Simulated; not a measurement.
**Phonon-limited resistivity of AlAu in the L11 ordering**

Wanted: the electron–phonon coupling λ, α²F(ω) and the phonon-limited resistivity of AlAu in the L11 ordering, on meshes from cheap to dear.

Program: an electronic-structure code. Level of theory: DFT PBE, scalar-relativistic, plane waves, PAW, in the first sound run; inputs show where later runs differ. Results are calculated unless marked as measured.

The structure was built from a prototype and need not be the compound's stable phase.

### 1. Starting point

Symmetry: R-3m, No. 166, trigonal system. The conventional cell has a = 2.874 Å, b = 2.874 Å, c = 14.082 Å, α = 90.00°, β = 90.00°, γ = 120.00°. Al has 6 Au at 2.87 Å and 6 Al at 2.87 Å nearest. Nearest to Au lie 6 Au at 2.87 Å and 6 Al at 2.87 Å. Farther neighbours are not listed.

### 2. Relaxing cell and atoms

Lattice constant and positions set the bands and the force constants, so the cell is relaxed first.

Contents of input.yaml:

```yaml
crystal:
  lattice:
    - [4.06506, 2.03253, 2.03253]
    - [2.03253, 4.06506, 2.03253]
    - [2.03253, 2.03253, 4.06506]
  atoms:
    - { symbol: Al, position: [0.0, 0.0, 0.0] }
    - { symbol: Au, position: [0.5, 0.5, 0.5] }
kpoints:
  mp_grid: { grid: [12, 12, 12] }
hamiltonian:
  xc: pbe
scf:
  occupations: { method: gaussian, width: 0.1 }
output:
  forces: true
  stress: true
  eigenvalues: true
relax:
  adjacent_minimum: "off"
  f_tol: 0.005
  max_steps: 80
  cell: { stress_tol: 0.05 }
```

The run is started by

```
dft run input.yaml --threads 4 --pin off --max-ram 8192MiB --backend cpu --events-out ev --progress --plain --runs-dir out
```

Numbers of over 12 decimals in the logs are rounded to 6 here.

Output:

```text
basis.fft_grid_basis auto: the FFT boxes are laid along the combinations [[1, 0, -1], [0, 1, -1], [0, 0, 1]] of the cell's own vectors, 2.874, 2.874 and 4.979 Å long. The dense box has 20×20×36 points. Along the cell's own vectors, as sized, it would have 36×36×36, 3.24 times as many. Of the 12 symmetry operations that the crystal satisfies within crystal.symmetry.tolerance (time reversal apart; of a slab, those that [...]
Engine: dft, aarch64-unknown-linux-gnu
Pseudopotentials: kind: paw
Pseudopotential: Al, paw, valence charge 3, recommended cutoff 420 eV (normal), Al.paw
Pseudopotential: Au, paw, valence charge 19, recommended cutoff 420 eV (normal), Au.paw
Functional definition: PBE
  parameter kappa = 0.804
  parameter beta = 0.066725
  exchange = pbe_x(kappa = kappa, mu = beta*pi^2/3)
  correlation = pbe_c(beta = beta)
Crystal: 2 atoms, lattice volume = 33.587 Å³
Basis set: ecut = 420 eV, 663 PW (Γ), FFT grids on a1−a3, a2−a3, a3, exchange–correlation on 40×40×72 points (8 copies of the dense FFT grid, shifted against one another)
Bands: 15, of which v1, the nominal top of the filled ones, is band 11 counted from 1 (10 counted from 0)
Symmetry: 12 space group operations
Space group: R-3m (ITA 166), of the structure as read, at distance tolerance 3.2e-5 Å
k-points: 189 of 1728
Non-local potential: Al, projectors of the file, l = 0: 2, l = 1: 2, l = 2: 1
Non-local potential: Au, projectors of the file, l = 0: 3, l = 1: 2, l = 2: 2, l = 3: 1
PAW form: soft (Blöchl's): semilocal exchange-correlation on the pseudo side does not see the compensation charge
PAW one-centre angular grid: Al, 110 points (default); XC on 64 Gauss nodes
PAW one-centre angular grid: Au, 590 points (default); XC on 64 Gauss nodes
Initial density: superposition of atomic densities (neutral atoms: chi_scale 0, normalization atom), corrected by the library's trained network
Initial wavefunctions: pseudopotential atomic-orbital guess
Functional: x = pbe(κ = 0.804, μ = 0.219515), c = pbe(β = 0.066725)
SCF iter   1: F=—  HF=-13687.153397 eV  |F-HF|=—  |Δ(HF+E_count)|=         —  Δρ=2.31e-3  dr2=1.46e-3  ethr=1.77e-3  ⟨swp⟩=4.5  Hψ=13242  notcnv=0
preconditioner: auto → none  [metal: Δε(μ)=0.035 eV  Ē_g=10.015 eV  σ=0.100 eV  W_gap=0.20  n_scr=2 (ndim 8)  ℏωp=24.0 eV  f_vac=0.000  D(μ)=0.84/eV (n_scr^D=2)  sad-step TF]
SCF iter   2: F=—  HF=-13687.153826 eV  |F-HF|=—  |Δ(HF+E_count)|=   4.28e-4  Δρ=1.28e-3  dr2=4.63e-4  ethr=6.64e-6  ⟨swp⟩=2.3  Hψ=5375  notcnv=0
SCF iter   3: F=—  HF=-13687.153815 eV  |F-HF|=—  |Δ(HF+E_count)|=   1.08e-5  Δρ=1.25e-4  dr2=9.25e-6  ethr=2.10e-6  ⟨swp⟩=2.6  Hψ=4055  notcnv=0
SCF iter   4: F=—  HF=-13687.153802 eV  |F-HF|=—  |Δ(HF+E_count)|=   1.34e-5  Δρ=2.34e-5  dr2=2.40e-7  ethr=4.20e-8  ⟨swp⟩=2.3  Hψ=3883  notcnv=0
iter 5 did not close the SCF: its close was put off for the readings that it lacked (scf_convergence_deferred on its scf_iter line)
SCF iter   5: F=-13687.153802 eV  HF=-13687.153802 eV  |F-HF|=3.77e-9  |Δ(HF+E_count)|=   3.77e-8  Δρ=9.19e-6  dr2=1.87e-8  ethr=1.09e-9  ⟨swp⟩=2.3  Hψ=4468  notcnv=0
SCF iter   6: F=-13687.153802 eV  HF=-13687.153802 eV  |F-HF|=5.82e-11  |Δ(HF+E_count)|=   3.03e-9  Δρ=8.30e-7  dr2=1.44e-10  ethr=8.48e-11  ⟨swp⟩=1.7  Hψ=9353  notcnv=0
SCF 1 converged in 6 iterations: F = -13687.153802 eV  dr2 = 1.44e-10
  greatest PAW one-centre occupation: 1.000 electrons in one spin orbital (limit 2), on the Au atom at site 1 (counted from 0), in its partial waves of l = 0
relax step   1: F+E_penalty+E_count = -13687.15380157 eV  Δ(F+E_penalty+E_count) = +0.000e0 eV  max|allowed force component| = 2.083e-28 eV/Å  Δτ_max = 0.0000 Å  P = +1.352 GPa  Ω = 33.587 Å³  (6 SCF iters, dr2 threshold 1.00e-7 eV, accepted)
Crystal: 2 atoms, lattice volume = 34.162 Å³
Basis set: ecut = 420 eV, 651 PW (Γ), FFT grids on a1−a3, a2−a3, a3, exchange–correlation on 40×40×72 points (8 copies of the dense FFT grid, shifted against one another)
Initial density: handed on by an earlier stage of this run
Initial wavefunctions: those handed on with the density
iter 1 solved again at ethr=1.14e-4 eV; its pass at ethr=3.10e-3 eV (dr2=2.52e-2 eV) is discarded
SCF iter   1: F=—  HF=-13687.311213 eV  |F-HF|=—  |Δ(HF+E_count)|=         —  Δρ=7.69e-3  dr2=2.52e-2  ethr=1.14e-4  ⟨swp⟩=1.0  Hψ=19557  notcnv=0
preconditioner: auto → none  [metal: Δε(μ)=0.053 eV  Ē_g=9.989 eV  σ=0.100 eV  W_gap=0.28  n_scr=8 (ndim 8)  ℏωp=23.8 eV  f_vac=0.000  D(μ)=0.37/eV (n_scr^D=0)]
SCF iter   2: F=—  HF=-13687.305119 eV  |F-HF|=—  |Δ(HF+E_count)|=   6.09e-3  Δρ=3.06e-3  dr2=1.53e-3  ethr=1.14e-4  ⟨swp⟩=1.9  Hψ=3216  notcnv=0
SCF iter   3: F=—  HF=-13687.305324 eV  |F-HF|=—  |Δ(HF+E_count)|=   2.05e-4  Δρ=1.01e-3  dr2=1.46e-4  ethr=6.95e-6  ⟨swp⟩=1.0  Hψ=2855  notcnv=0
SCF iter   4: F=—  HF=-13687.305348 eV  |F-HF|=—  |Δ(HF+E_count)|=   2.40e-5  Δρ=3.86e-5  dr2=2.79e-7  ethr=6.63e-7  ⟨swp⟩=1.0  Hψ=2871  notcnv=0
iter 5 did not close the SCF: its close was put off for the readings that it lacked (scf_convergence_deferred on its scf_iter line)
SCF iter   5: F=-13687.305348 eV  HF=-13687.305348 eV  |F-HF|=2.59e-8  |Δ(HF+E_count)|=   1.39e-7  Δρ=1.16e-5  dr2=3.66e-8  ethr=1.27e-9  ⟨swp⟩=2.0  Hψ=4738  notcnv=0
SCF iter   6: F=-13687.305348 eV  HF=-13687.305348 eV  |F-HF|=7.28e-12  |Δ(HF+E_count)|=   7.81e-9  Δρ=1.65e-6  dr2=3.65e-10  ethr=1.66e-10  ⟨swp⟩=2.1  Hψ=9400  notcnv=0
SCF 2 converged in 6 iterations: F = -13687.305348 eV  dr2 = 3.65e-10
relax step   2: F+E_penalty+E_count = -13687.30534781 eV  Δ(F+E_penalty+E_count) = -1.515e-1 eV  max|allowed force component| = 3.418e-29 eV/Å  Δτ_max = 0.0000 Å  P = -1.524 GPa  Ω = 34.162 Å³  energy of the carried Pulay correction = -2.034e-4 eV  (6 SCF iters, dr2 threshold 2.00e-7 eV, accepted)
Crystal: 2 atoms, lattice volume = 33.033 Å³
Basis set: ecut = 420 eV, 633 PW (Γ), FFT grids on a1−a3, a2−a3, a3, exchange–correlation on 40×40×72 points (8 copies of the dense FFT grid, shifted against one another)
iter 1 solved again at ethr=7.41e-5 eV; its pass at ethr=3.10e-3 eV (dr2=1.63e-2 eV) is discarded
SCF iter   1: F=—  HF=-13687.377429 eV  |F-HF|=—  |Δ(HF+E_count)|=         —  Δρ=6.63e-3  dr2=1.55e-2  ethr=7.41e-5  ⟨swp⟩=1.0  Hψ=18017  notcnv=0
preconditioner: auto → none  [metal: Δε(μ)=0.029 eV  Ē_g=10.219 eV  σ=0.100 eV  W_gap=0.16  n_scr=8 (ndim 8)  ℏωp=24.2 eV  f_vac=0.000  D(μ)=0.47/eV (n_scr^D=2)]
SCF iter   2: F=—  HF=-13687.374038 eV  |F-HF|=—  |Δ(HF+E_count)|=   3.39e-3  Δρ=2.36e-3  dr2=8.34e-4  ethr=7.04e-5  ⟨swp⟩=2.7  Hψ=4127  notcnv=0
SCF iter   3: F=—  HF=-13687.373936 eV  |F-HF|=—  |Δ(HF+E_count)|=   1.02e-4  Δρ=7.45e-4  dr2=7.78e-5  ethr=3.79e-6  ⟨swp⟩=1.3  Hψ=3059  notcnv=0
SCF iter   4: F=—  HF=-13687.373941 eV  |F-HF|=—  |Δ(HF+E_count)|=   5.41e-6  Δρ=6.59e-5  dr2=7.06e-7  ethr=3.54e-7  ⟨swp⟩=2.4  Hψ=4801  notcnv=0
iter 5 did not close the SCF: its close was put off for the readings that it lacked (scf_convergence_deferred on its scf_iter line)
SCF iter   5: F=-13687.373941 eV  HF=-13687.373941 eV  |F-HF|=2.89e-9  |Δ(HF+E_count)|=   2.10e-7  Δρ=5.28e-6  dr2=7.15e-9  ethr=3.21e-9  ⟨swp⟩=2.6  Hψ=4331  notcnv=0
SCF iter   6: F=-13687.373941 eV  HF=-13687.373941 eV  |F-HF|=1.24e-10  |Δ(HF+E_count)|=  5.73e-10  Δρ=7.73e-7  dr2=2.55e-10  ethr=3.25e-11  ⟨swp⟩=1.8  Hψ=8657  notcnv=0
SCF 3 converged in 6 iterations: F = -13687.373941 eV  dr2 = 2.55e-10
relax step   3: F+E_penalty+E_count = -13687.37394131 eV  Δ(F+E_penalty+E_count) = -6.859e-2 eV  max|allowed force component| = 4.234e-29 eV/Å  Δτ_max = 0.0000 Å  P = +3.225 GPa  Ω = 33.033 Å³  energy of the carried Pulay correction = +2.935e-4 eV  (6 SCF iters, dr2 threshold 2.00e-7 eV, accepted)
[...]
relax step   4: F+E_penalty+E_count = -13687.41707324 eV  Δ(F+E_penalty+E_count) = -4.313e-2 eV  max|allowed force component| = 1.352e-28 eV/Å  Δτ_max = 0.0000 Å  P = -1.084 GPa  Ω = 34.871 Å³  energy of the carried Pulay correction = -4.330e-4 eV  (6 SCF iters, dr2 threshold 2.00e-7 eV, accepted)
[...]
relax step   5: F+E_penalty+E_count = -13687.41954641 eV  Δ(F+E_penalty+E_count) = -2.473e-3 eV  max|allowed force component| = 4.713e-28 eV/Å  Δτ_max = 0.0000 Å  P = +0.443 GPa  Ω = 34.630 Å³  energy of the carried Pulay correction = -3.254e-4 eV  (5 SCF iters, dr2 threshold 2.00e-7 eV, accepted)
[...]
relax step   6: F+E_penalty+E_count = -13687.42004294 eV  Δ(F+E_penalty+E_count) = -4.965e-4 eV  max|allowed force component| = 1.020e-28 eV/Å  Δτ_max = 0.0000 Å  P = +0.011 GPa  Ω = 34.694 Å³  energy of the carried Pulay correction = -3.542e-4 eV  (4 SCF iters, dr2 threshold 2.00e-7 eV, accepted)
[...]
relax step   7: F+E_penalty+E_count = -13687.42004710 eV  Δ(F+E_penalty+E_count) = -4.164e-6 eV  max|allowed force component| = 5.385e-28 eV/Å  Δτ_max = 0.0000 Å  P = -0.010 GPa  Ω = 34.693 Å³  energy of the carried Pulay correction = -3.542e-4 eV  (4 SCF iters, dr2 threshold 7.38e-9 eV, accepted)
[...]
relax step   8: F+E_penalty+E_count = -13687.42324785 eV  Δ(F+E_penalty+E_count) = -3.201e-3 eV  max|allowed force component| = 4.713e-28 eV/Å  Δτ_max = 0.0000 Å  P = +0.123 GPa  Ω = 34.693 Å³  stress off target by 2.08e-1 GPa  SCF on the basis re-selected at this cell (its energy is not comparable with the rows above)  (7 SCF iters)
[...]
relax step   9: F+E_penalty+E_count = -13687.42336142 eV  Δ(F+E_penalty+E_count) = -1.136e-4 eV  max|allowed force component| = 7.573e-29 eV/Å  Δτ_max = 0.0000 Å  P = +0.039 GPa  Ω = 34.763 Å³  energy of the carried Pulay correction = -1.519e-5 eV  (5 SCF iters, dr2 threshold 1.09e-7 eV, accepted)
iter 1 solved again at ethr=6.50e-9 eV; its pass at ethr=3.10e-3 eV (dr2=1.43e-6 eV) is discarded
SCF iter   1: F=—  HF=-13687.423384 eV  |F-HF|=—  |Δ(HF+E_count)|=         —  Δρ=7.98e-6  dr2=6.40e-9  ethr=6.50e-9  ⟨swp⟩=3.7  Hψ=21918  notcnv=0
preconditioner: auto → Kerker (q_TF=auto, 2.528 Å⁻¹)  [metal: Δε(μ)=0.034 eV  Ē_g=9.995 eV  σ=0.100 eV  W_gap=0.19  n_scr=14 (ndim 8)  ℏωp=23.6 eV  f_vac=0.000  D(μ)=0.68/eV (n_scr^D=2)]
SCF iter   2: F=—  HF=-13687.423376 eV  |F-HF|=—  |Δ(HF+E_count)|=   7.72e-6  Δρ=4.33e-6  dr2=1.98e-9  ethr=2.91e-11  ⟨swp⟩=2.3  Hψ=4607  notcnv=0
SCF iter   3: F=—  HF=-13687.423376 eV  |F-HF|=—  |Δ(HF+E_count)|=   1.38e-9  Δρ=9.58e-7  dr2=3.12e-10  ethr=9.00e-12  ⟨swp⟩=1.9  Hψ=4068  notcnv=0
SCF iter   4: F=—  HF=-13687.423376 eV  |F-HF|=—  |Δ(HF+E_count)|=  2.55e-11  Δρ=2.88e-7  dr2=3.47e-11  ethr=1.42e-12  ⟨swp⟩=2.0  Hψ=4033  notcnv=0
SCF iter   5: F=-13687.423376 eV  HF=-13687.423376 eV  |F-HF|=5.46e-12  |Δ(HF+E_count)|=  1.82e-12  Δρ=7.02e-8  dr2=4.24e-12  ethr=1.00e-12  ⟨swp⟩=5.1  Hψ=11187  notcnv=0
SCF 10 converged in 5 iterations: F = -13687.423376 eV  dr2 = 4.24e-12
relax step  10: F+E_penalty+E_count = -13687.42337625 eV  Δ(F+E_penalty+E_count) = -1.483e-5 eV  max|allowed force component| = 8.099e-29 eV/Å  Δτ_max = 0.0000 Å  P = +0.038 GPa  Ω = 34.763 Å³  stress off target by 4.88e-2 GPa  SCF on the basis re-selected at this cell (its energy is not comparable with the rows above)  (5 SCF iters)
basis re-selected at this cell: Δ(F+E_penalty+E_count) = -1.483e-5 eV, ΔP = -0.001 GPa vs the last step (what re-selecting the basis moved, of the pressure what is left beyond the Pulay correction that the steps carried, after the strain that the cell walked since its last selection, with what the two solves' SCF thresholds leave and, on support functions, any second-order correction that the steps lacked; it is no m [...]
SCF converged after 5 iterations
Free energy (F): -13687.423376 eV
Harris-Foulkes:  -13687.423376 eV  (|F-HF|=5.46e-12)
Internal energy: -13687.419971 eV  (E = F + TS)
E sigma→0 (E₀):  -13687.421673 eV
Entropy (-TS):   -0.003406 eV (-1.703 meV/atom)
Fermi energy:    13.932849 eV
--- Per-component energies (eV) ---
  E_band       = -318.005785
  E_kinetic    = 627.329487
  E_local      = -2610.073237  (includes V_loc(G=0)·N_el)
  E_nonlocal   = 81.456818
  E_hartree    = 1126.194189
  E_xc         = -268.539651
  E_vxc        = -305.298610  (∫ρ·V_xc dr)
  E_paw        = -10172.743563  (= ΣΔE_a)
  E_vpaw       = -363.809962  (= ΣTr[D̂ρ^β])
  E_aug_tail   = 0.001416  (compensation charges beyond the density's cutoff)
  E_ewald      = -2471.045429
  E_smearing   = -0.003406  (= −TS)
  E_closure    = 0.000000  (closes the sum)
  Σ components = -13687.423376   (vs F -13687.423376, Δ=0.00e0)
--- Forces (eV/Å), atoms counted from 1 ---
  atom   1  Al    -0.00000000    -0.00000000     0.00000000
  atom   2  Au     0.00000000    -0.00000000    -0.00000000
  max |Σ_I F_I| component: 1.75e-28 eV/Å
--- Stress (GPa, compression-positive) ---
        0.037969      -0.010851      -0.010851
       -0.010851       0.037969      -0.010851
       -0.010851      -0.010851       0.037969
  P = ⅓ Tr σ = 0.0380 GPa (0.380 kbar)
--- Band table (eV; the first three rows and the last of 189) ---
  k-point 0: bands = [... 7 lower, 9.0383, 9.6099, 9.6099, 12.9465, 16.9176, 22.4105, 22.4105, 25.6694]
  k-point 1: bands = [... 7 lower, 9.1261, 9.4286, 9.5821, 13.2001, 17.0416, 21.3594, 22.1981, 24.4893]
  k-point 2: bands = [... 7 lower, 9.0731, 9.3418, 9.5416, 13.7409, 17.4555, 19.3261, 21.7929, 23.3216]
  k-point 188: bands = [... 7 lower, 9.0019, 9.0019, 9.7236, 9.7236, 22.4327, 23.3707, 23.3707, 23.9964]
--- Relaxed structure (8 steps of the walk, 8 accepted, 2 SCFs on fresh bases) ---
  F+E_penalty+E_count = -13687.42337625 eV   max|allowed force component| = 8.099e-29 eV/Å   (the final SCF, on the basis selected at the relaxed cell)
  cell:  # Å, volume = 34.7632 Å³
    - [3.808538, 1.572668, 1.572668]
    - [1.572668, 3.808538, 1.572668]
    - [1.572668, 1.572668, 3.808538]
  atoms:
    - { symbol: Al, position: [0, 0, 0] }
    - { symbol: Au, position: [0.5, 0.5, 0.500000] }
```

Run time: 11 s. Hardware: 4 threads of Arm Neoverse V2, shared host; peak memory 0.4 GiB; 41 s of CPU time.

Relaxation path:

| step | energy less that of the first step (eV) | largest force component (eV/Å) | pressure (GPa) | volume (Å³) |
| --- | --- | --- | --- | --- |
| 1 | 0.0000 | 0.0000 | 1.35 | 33.59 |
| 2 | -0.1515 | 0.0000 | -1.52 | 34.16 |
| 3 | -0.2201 | 0.0000 | 3.23 | 33.03 |
| 4 | -0.2633 | 0.0000 | -1.08 | 34.87 |
| 5 | -0.2657 | 0.0000 | 0.44 | 34.63 |
| 6 | -0.2662 | 0.0000 | 0.01 | 34.69 |
| 7 | -0.2662 | 0.0000 | -0.01 | 34.69 |
| 8* | -0.2694 | 0.0000 | 0.12 | 34.69 |
| 9 | -0.2696 | 0.0000 | 0.04 | 34.76 |
| 10* | -0.2696 | 0.0000 | 0.04 | 34.76 |

Relaxation steps marked * repeat the geometry before them on a plane-wave basis chosen anew for their cell, so energy and pressure can jump there.

The run keeps the 12 symmetry operations that it works with, so distortions that break them were not tested.

| cell as run | before | after | change |
| --- | --- | --- | --- |
| a (Å) | 4.979 | 4.410 | -11.4 % |
| b (Å) | 4.979 | 4.410 | -11.4 % |
| c (Å) | 4.979 | 4.410 | -11.4 % |
| α (°) | 33.56 | 42.01 | +25.2 % |
| β (°) | 33.56 | 42.01 | +25.2 % |
| γ (°) | 33.56 | 42.01 | +25.2 % |
| volume (Å³/atom) | 16.79 | 17.38 | +3.5 % |

The relaxed structure:

```xyz
2
Lattice="3.8085 1.5727 1.5727 1.5727 3.8085 1.5727 1.5727 1.5727 3.8085" Properties=species:S:1:pos:R:3 pbc="T T T"
Al    0.0000    0.0000    0.0000
Au    3.4769    3.4769    3.4769
```

This step gave:

```yaml
pressure: 0.03797 GPa
volume_per_atom: 17.38 Å³
metallic_on_mesh: yes
gap_on_the_k_mesh: 0 eV
```

The largest force is now zero by symmetry and the largest stress component 0.038 GPa.

### 3. Relaxing tightly for phonons

No force is left; the cell is relaxed once more with another smearing and tight thresholds.

input.yaml, the sections that differ from step 2:

```yaml
crystal:
  lattice:
    - [3.8085384498, 1.5726681666, 1.5726681666]
    - [1.5726681666, 3.8085384498, 1.5726681666]
    - [1.5726681666, 1.5726681666, 3.8085384498]
  atoms:
    - { symbol: Al, position: [0.0, 0.0, 0.0] }
    - { symbol: Au, position: [0.5, 0.5, 0.5] }
scf:
  occupations: { method: methfessel_paxton, width: 0.2 }
relax:
  adjacent_minimum: "off"
  f_tol: 0.001
  max_steps: 60
  cell: { stress_tol: 0.01 }
# kpoints, hamiltonian, output: as in step 2
```

Output:

```text
[the first part of the log is left out]
  E_hartree    = 1126.311303
  E_xc         = -268.535746
  E_vxc        = -305.293251  (∫ρ·V_xc dr)
  E_paw        = -10172.743780  (= ΣΔE_a)
  E_vpaw       = -363.811750  (= ΣTr[D̂ρ^β])
  E_aug_tail   = 0.001418  (compensation charges beyond the density's cutoff)
  E_ewald      = -2470.822915
  E_smearing   = 0.000903  (= −TS)
  E_closure    = -0.000000  (closes the sum)
  Σ components = -13687.421373   (vs F -13687.421373, Δ=0.00e0)
[...]
--- Stress (GPa, compression-positive) ---
       -0.000107      -0.000003      -0.000003
       -0.000003      -0.000107      -0.000003
       -0.000003      -0.000003      -0.000107
  P = ⅓ Tr σ = -0.0001 GPa (-0.001 kbar)
--- Band table (eV; the first three rows and the last of 189) ---
[...]
--- Relaxed structure (3 steps of the walk, 3 accepted, 1 SCFs on fresh bases) ---
[...]
cell:  # Å, volume = 34.7736 Å³
    - [3.808847, 1.572705, 1.572705]
    - [1.572705, 3.808847, 1.572705]
    - [1.572705, 1.572705, 3.808847]
  atoms:
    - { symbol: Al, position: [0, 0, 0] }
    - { symbol: Au, position: [0.500000, 0.500000, 0.5] }
```

The job ended after 4.6 s (4 threads; peak memory 0.41 GiB; 17 s of CPU time).

Little changed from the start: no atom moved by 0.005 Å and no cell edge by 0.1 %.

Numbers from this step:

```yaml
pressure: -1.07e-4 GPa
volume_per_atom: 17.39 Å³
```

The largest force is now zero by symmetry and the largest stress component 1.1e-4 GPa, small enough for phonons.

[end of part 1 of 5]

[Logs are printed without paths, hosts, clocks, repeated set-up lines and the standing remarks that a program may print on its own settings, such as how far it seeks lower states.]

[Hosts, paths, dates, database ids (printed as entryN), source tags and the programs' standing remarks are cut or masked in the printed files.]
